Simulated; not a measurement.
# Structural relaxation of rock-salt NbC, an end member of the NbC–TiC series (64 atoms)

Aim: bring rock-salt NbC, an end member of the NbC–TiC series (64 atoms) to a nearby minimum of the energy and see what moves.

Main program and level: unnamed code; Kohn-Sham DFT, PBE, PAW (set soft_2), plane waves.

### Step 1. The starting structure

The cell holds 64 atoms: 32 Nb and 32 C. Cell: a = 8.940 Å, b = 8.940 Å, c = 8.940 Å, α = 90.0°, β = 90.0°, γ = 90.0°. It derives from NbC (rock-salt), repeated 2×2×2. Rock-salt NbC, 2 x 2 x 2 conventional cells, 0 of 32 Nb sites given to Ti at random (x = 0.000), lattice by Vegard's rule (a = 4.47 Å); not relaxed, displaced by a Gaussian of 0.02 Å.

### Step 2. Single point at the start

The forces at the start show how far the geometry lies from a minimum of this functional.

File input.yaml:

```yaml
crystal:
  lattice:
    - [8.94, 0.0, 0.0]
    - [0.0, 8.94, 0.0]
    - [0.0, 0.0, 8.94]
  atoms:
    - { symbol: Nb, position: [0.00197, 0.99925, 0.00133] }
    - { symbol: C, position: [0.25228, 0.0028, 0.99901] }
    - { symbol: Nb, position: [0.99948, 0.2515, 0.25089] }
    - { symbol: C, position: [0.25244, 0.25114, 0.25298] }
    [... 54 atom lines left out ...]
    - { symbol: Nb, position: [0.49674, 0.74878, 0.75086] }
    - { symbol: C, position: [0.75341, 0.74983, 0.75154] }
    - { symbol: Nb, position: [0.75097, 0.49885, 0.75092] }
    - { symbol: C, position: [0.50067, 0.50037, 0.74901] }
    - { symbol: Nb, position: [0.74997, 0.75785, 0.49975] }
    - { symbol: C, position: [0.50022, 0.74925, 0.50375] }
kpoints:
  mp_grid: { grid: [2, 2, 2] }
hamiltonian:
  xc: pbe
scf:
  occupations: { method: gaussian, width: 0.025 }
output:
  forces: true
  stress: true
  populations: true
  dos:
    method: { smearing: { sigma: 0.15 } }
    de: 0.1
    projected: { site_lists: { C: [C], Nb: [Nb] } }
  eigenvalues: true
```

On the command line:

```sh
> dft run input.yaml --threads 8 --pin off --max-ram 15872MiB --backend cpu --events-out ev --progress --plain --runs-dir out
```

It took 40 s on 8 threads of Intel Xeon Platinum 8259CL at 2.50GHz (Skylake/Cascade Lake), shared host; peak memory 7.8 GiB; 4.4 min of CPU time.

Numbers from this run:

- free energy: -153736.2936 eV
- free energy per atom: -2402.1296 eV/atom
- SCF cycles: 8
- pressure: 3.696 GPa
- r.m.s. force component: 0.2568 eV/Å
- longest force: 0.8621 eV/Å
- Fermi energy: 18.58 eV
- levels partly filled by over 2 per cent: 13
- spilling of the projection: 0.002827

The r.m.s. force component of 0.26 eV/Å and the pressure of 3.7 GPa set the starting point.

Length of the force by element:

| element | coordination | atoms | mean length of the force (eV/Å) | spread | least | most |
| --- | --- | --- | --- | --- | --- | --- |
| C | all | 32 | 0.461 | 0.163 | 0.168 | 0.862 |
| Nb | all | 32 | 0.379 | 0.115 | 0.168 | 0.676 |

### Step 3. Relaxation

With the cell held, the atoms are moved downhill towards a nearby minimum.

input.yaml, the sections that differ from step 2:

```yaml
output:
  forces: true
relax:
  f_tol: 0.03
  max_steps: 109
# crystal, kpoints, hamiltonian, scf: as in step 2
```

Run time: 5.6 min. Hardware: 8 threads; peak memory 8 GiB.

Step by step:

| step | energy less that of the first step (eV) | largest force component (eV/Å) |
| --- | --- | --- |
| 1 | 0.0000 | 0.8383 |
| 2 | -0.3134 | 0.5214 |
| 3 | -0.2568 | 0.7424 |
| 4 | -0.5435 | 0.1737 |
| 5 | -0.5683 | 0.1601 |
| 6 | -0.5773 | 0.0916 |
| 7 | -0.5825 | 0.0464 |
| 8 | -0.5847 | 0.0626 |
| 9 | -0.5845 | 0.0854 |
| 10 | -0.5877 | 0.0450 |
| 11 | -0.5881 | 0.0526 |
| 12 | -0.5895 | 0.0284 |
| 13 | -0.5895 | 0.0284 |
| 14 | -0.5901 | 0.0182 |
| 15 | -0.5905 | 0.0190 |
| 16 | -0.5907 | 0.0043 |
| 17 | -0.5907 | 0.0035 |
| 18 | -0.5907 | 0.0012 |

Relaxation steps 3, 9 were tried and not accepted.

The atoms that moved most (Å):

| atom | dx | dy | dz | length |
| --- | --- | --- | --- | --- |
| Nb35 | -0.027 | 0.084 | 0.001 | 0.088 |
| Nb41 | 0.042 | -0.008 | 0.060 | 0.074 |
| Nb7 | -0.001 | -0.056 | 0.039 | 0.068 |
| Nb33 | -0.047 | 0.028 | -0.039 | 0.068 |
| C30 | -0.041 | -0.006 | 0.044 | 0.061 |
| C54 | -0.033 | 0.046 | 0.018 | 0.059 |
| Nb3 | 0.030 | -0.034 | -0.037 | 0.058 |
| C16 | 0.006 | 0.056 | -0.001 | 0.056 |

The relaxation changed the energy by -9.23 meV/atom, and atoms moved by 0.041 Å r.m.s., 0.088 Å at most.

### Step 4. Distances and neighbours after relaxation

Bonds before and after, by the cutoffs listed below:

| pair | bonds before | bonds after | mean before (Å) | mean after (Å) | spread before (Å) | spread after (Å) |
| --- | --- | --- | --- | --- | --- | --- |
| C-Nb | 192 | 192 | 2.235 | 2.235 | 0.025 | 0.025 |

Density 7.80 g/cm³, 11.16 Å³ an atom.

g(r), total and by pair (bins of 0.1 Å):

| r (Å) | total | C-C | C-Nb | Nb-Nb |
| --- | --- | --- | --- | --- |
| 2.05 | 0.00 | 0.00 | 0.00 | 0.00 |
| 2.15 | 1.41 | 0.00 | 2.82 | 0.00 |
| 2.25 | 9.26 | 0.00 | 18.50 | 0.00 |
| 2.35 | 0.00 | 0.00 | 0.00 | 0.00 |
| 2.45 | 0.00 | 0.00 | 0.00 | 0.00 |
| 2.55 | 0.00 | 0.00 | 0.00 | 0.00 |
| 2.65 | 0.00 | 0.00 | 0.00 | 0.00 |
| 2.75 | 0.00 | 0.00 | 0.00 | 0.00 |
| 2.85 | 0.00 | 0.00 | 0.00 | 0.00 |
| 2.95 | 0.00 | 0.00 | 0.00 | 0.00 |
| 3.05 | 0.70 | 0.00 | 0.00 | 2.82 |
| 3.15 | 8.32 | 21.20 | 0.00 | 12.10 |
| 3.25 | 1.60 | 0.00 | 0.00 | 6.41 |
| 3.35 | 0.00 | 0.00 | 0.00 | 0.00 |
| 3.45 | 0.00 | 0.00 | 0.00 | 0.00 |
| 3.55 | 0.00 | 0.00 | 0.00 | 0.00 |
| 3.65 | 0.00 | 0.00 | 0.00 | 0.00 |
| 3.75 | 0.00 | 0.00 | 0.00 | 0.00 |
| 3.85 | 3.87 | 0.00 | 7.74 | 0.00 |
| 3.95 | 0.86 | 0.00 | 1.73 | 0.00 |
| 4.05 | 0.00 | 0.00 | 0.00 | 0.00 |
| 4.15 | 0.00 | 0.00 | 0.00 | 0.00 |
| 4.25 | 0.00 | 0.00 | 0.00 | 0.00 |
| 4.35 | 0.17 | 0.00 | 0.00 | 0.70 |
| 4.45 | 2.05 | 5.32 | 0.00 | 2.86 |
| 4.55 | 0.45 | 0.00 | 0.00 | 1.79 |
| 4.65 | 0.00 | 0.00 | 0.00 | 0.00 |
| 4.75 | 0.00 | 0.00 | 0.00 | 0.00 |
| 4.85 | 0.00 | 0.00 | 0.00 | 0.00 |
| 4.95 | 4.58 | 0.00 | 9.16 | 0.00 |
| 5.05 | 3.96 | 0.00 | 7.92 | 0.00 |
| 5.15 | 0.00 | 0.00 | 0.00 | 0.00 |
| 5.25 | 0.00 | 0.00 | 0.00 | 0.00 |
| 5.35 | 0.00 | 0.00 | 0.00 | 0.00 |
| 5.45 | 6.33 | 14.20 | 0.00 | 11.10 |
| 5.55 | 0.78 | 0.00 | 0.00 | 3.13 |
| 5.65 | 0.00 | 0.00 | 0.00 | 0.00 |
| 5.75 | 0.00 | 0.00 | 0.00 | 0.00 |
| 5.85 | 0.00 | 0.00 | 0.00 | 0.00 |
| 5.95 | 0.00 | 0.00 | 0.00 | 0.00 |
| 6.05 | 0.00 | 0.00 | 0.00 | 0.00 |
| 6.15 | 0.00 | 0.00 | 0.00 | 0.00 |
| 6.25 | 0.04 | 0.00 | 0.00 | 0.17 |
| 6.35 | 2.62 | 5.33 | 0.00 | 5.16 |

Bonds by pair of elements; cutoffs follow the first minimum of g(r), held within bounds set by covalent radii, and pairs that aren't listed don't count as bonded:

| pair A-B | cutoff (Å) | bonds | mean length (Å) | spread (Å) | shortest (Å) | B about A | A about B |
| --- | --- | --- | --- | --- | --- | --- | --- |
| C-Nb | 2.81 | 192 | 2.23 | 0.025 | 2.19 | 6 | 6 |

How many atoms have how many bonded neighbours:

| element | mean | 6 |
| --- | --- | --- |
| C | 6 | 32 |
| Nb | 6 | 32 |

Bond angles (no mean is given where the spread exceeds 20°):

| angle | count | mean (°) | spread (°) |
| --- | --- | --- | --- |
| C-Nb-C | 480 | - | - |
| Nb-C-Nb | 480 | - | - |

First main peaks of g(r), for some of the pairs, lie near 3.18 Å (C-C), 2.24 Å (C-Nb) and 3.16 Å (Nb-Nb). By these cutoffs all C atoms have 6 and all Nb atoms have 6 bonded neighbours.

### Step 5. Single point at the relaxed geometry

One more single point at the end of the walk gives the fuller output and checks the residual forces.

File input.yaml:

```yaml
crystal:
  lattice:
    - [8.94, 0.0, 0.0]
    - [0.0, 8.94, 0.0]
    - [0.0, 0.0, 8.94]
  atoms:
    - { symbol: Nb, position: [0.00283, 0.00336, 0.0024] }
    - { symbol: C, position: [0.25059, 0.99999, 7.0e-05] }
    - { symbol: Nb, position: [0.00286, 0.24771, 0.24678] }
    - { symbol: C, position: [0.2506, 0.25007, 0.25016] }
    [... 54 atom lines left out ...]
    - { symbol: Nb, position: [0.49598, 0.7546, 0.74988] }
    - { symbol: C, position: [0.75028, 0.75007, 0.74985] }
    - { symbol: Nb, position: [0.75153, 0.49903, 0.75114] }
    - { symbol: C, position: [0.50051, 0.5003, 0.74985] }
    - { symbol: Nb, position: [0.75032, 0.75457, 0.49558] }
    - { symbol: C, position: [0.50022, 0.75036, 0.49978] }
kpoints:
  mp_grid: { grid: [2, 2, 2] }
hamiltonian:
  xc: pbe
scf:
  occupations: { method: gaussian, width: 0.025 }
output:
  forces: true
  stress: true
  populations: intrinsic
  dos:
    method: { smearing: { sigma: 0.15 } }
    de: 0.1
    projected: { site_lists: { C: [C], Nb: [Nb] } }
  eigenvalues: true
  write_density: true
  write_potential: true
  volumetric_format: npy
  elf: true
```

The job ended after 45 s (8 threads; peak memory 7.8 GiB; 5.2 min of CPU time).

The program notes that the atoms just miss a symmetry operation.

Read from the output:

```
free energy                             : -153736.8843 eV
free energy per atom                    : -2402.1388 eV/atom
SCF cycles                              : 6
pressure                                : 3.63 GPa
r.m.s. force component                  : 0.00059 eV/Å
longest force                           : 0.00214 eV/Å
Fermi energy                            : 18.6 eV
levels partly filled by over 2 per cent : 3
```

Intrinsic-atomic-orbital charges by element:

| element | coordination | atoms | mean charge (e) | spread | least | most |
| --- | --- | --- | --- | --- | --- | --- |
| C | all | 32 | -0.683 | 0.0234 | -0.712 | -0.649 |
| Nb | all | 32 | 0.683 | 0.0045 | 0.679 | 0.698 |

States in the cell by windows of 0.5 eV, zero at the Fermi level; the larger projections on atomic orbitals stand beside the total:

| from (eV) | to (eV) | total | Nb d | C p |
| --- | --- | --- | --- | --- |
| -10 | -9.5 | 1.0 | 0.0 | 0.0 |
| -9.5 | -9 | 0.2 | 0.0 | 0.0 |
| -9 | -8 | 0.0 | 0.0 | 0.0 |
| -8 | -7.5 | 0.1 | 0.1 | 0.1 |
| -7.5 | -7 | 0.9 | 0.4 | 0.4 |
| -7 | -6.5 | 5.9 | 2.6 | 2.4 |
| -6.5 | -6 | 9.5 | 4.0 | 4.2 |
| -6 | -5.5 | 16.7 | 6.9 | 7.6 |
| -5.5 | -5 | 12.6 | 4.9 | 6.3 |
| -5 | -4.5 | 23.3 | 10.2 | 11.6 |
| -4.5 | -4 | 54.4 | 27.1 | 24.5 |
| -4 | -3.5 | 32.1 | 16.6 | 14.3 |
| -3.5 | -3 | 23.5 | 10.3 | 12.3 |
| -3 | -2.5 | 5.6 | 3.6 | 1.8 |
| -2.5 | -2 | 0.7 | 0.3 | 0.4 |
| -2 | -1.5 | 8.1 | 4.4 | 3.6 |
| -1.5 | -1 | 3.7 | 1.0 | 2.5 |
| -1 | -0.5 | 9.4 | 6.9 | 2.3 |
| -0.5 | 0 | 18.2 | 9.8 | 7.4 |
| 0 | 0.5 | 9.2 | 7.0 | 1.8 |
| 0.5 | 1 | 8.9 | 8.4 | 0.3 |
| 1 | 1.5 | 16.5 | 10.8 | 5.0 |
| 1.5 | 2 | 34.8 | 27.8 | 5.4 |

Between -26 and -10 eV lie 63 more states.

The stored curve holds about 289 of the 544 electrons; the rest, give or take the few that broadening carries across the Fermi level, lie in deeper levels below its range.

The levels nearest the highest filled one (over half full), pooled over k-points and spins:

| level less the highest filled one (eV) | occupation |
| --- | --- |
| -0.0373 | 1.98 |
| -0.0373 | 1.98 |
| -0.0372 | 1.98 |
| -0.0171 | 1.75 |
| 0 | 1.15 |
| 0 | 1.15 |
| 0.0574 | 0.002 |
| 0.0575 | 0.002 |
| 0.0577 | 0.002 |
| 0.0638 | 0.001 |
| 0.0638 | 0.001 |
| 0.0638 | 0.001 |

Mean intrinsic-atomic-orbital charges: C -0.68, Nb +0.68 e.

### Step 6. Summary of results

```yaml
energy_change_in_the_relaxation: -9.23 meV/atom
r_m_s_displacement: 0.041 Å
largest_displacement: 0.088 Å
free_energy_per_atom: -2402.1388 eV/atom
density: 7.803 g/cm³
pressure: 3.63 GPa
r_m_s_force_component: 0.00059 eV/Å
wall_time_of_the_3_dft_runs: 7 min
```

**Reading.** Relaxation lowers the energy by 9.23 meV/atom and moves atoms by 0.041 Å r.m.s.; the r.m.s. force component goes from 0.26 to 5.9e-4 eV/Å, the pressure goes from 3.7 to 3.6 GPa. By the final cutoffs no bond was broken or made. The r.m.s. move is of the size of the random displacements put into the start (0.035 Å r.m.s. in three dimensions). From the first step to the last the energy fell by 0.591 eV, and the largest move was 0.09 Å (Nb35). Judged within 0.08 Å, the space group went from Cm to R-3m. Counting bonds as in the table, all C atoms have 6 and all Nb atoms have 6 bonded neighbours. 3 levels are partly filled, by over 2 % (on the run's k-points): at this level the cell shows no clear gap.

What to keep in mind: The pressure of 3.6 GPa shows the cell to be compressed for this functional.

[Logs are printed without paths, hosts, clocks, repeated set-up lines and the standing remarks that a program may print on its own settings, such as how far it seeks lower states.]

[Hosts, paths, dates, database ids (printed as entryN), source tags and the programs' standing remarks are cut or masked in the printed files.]
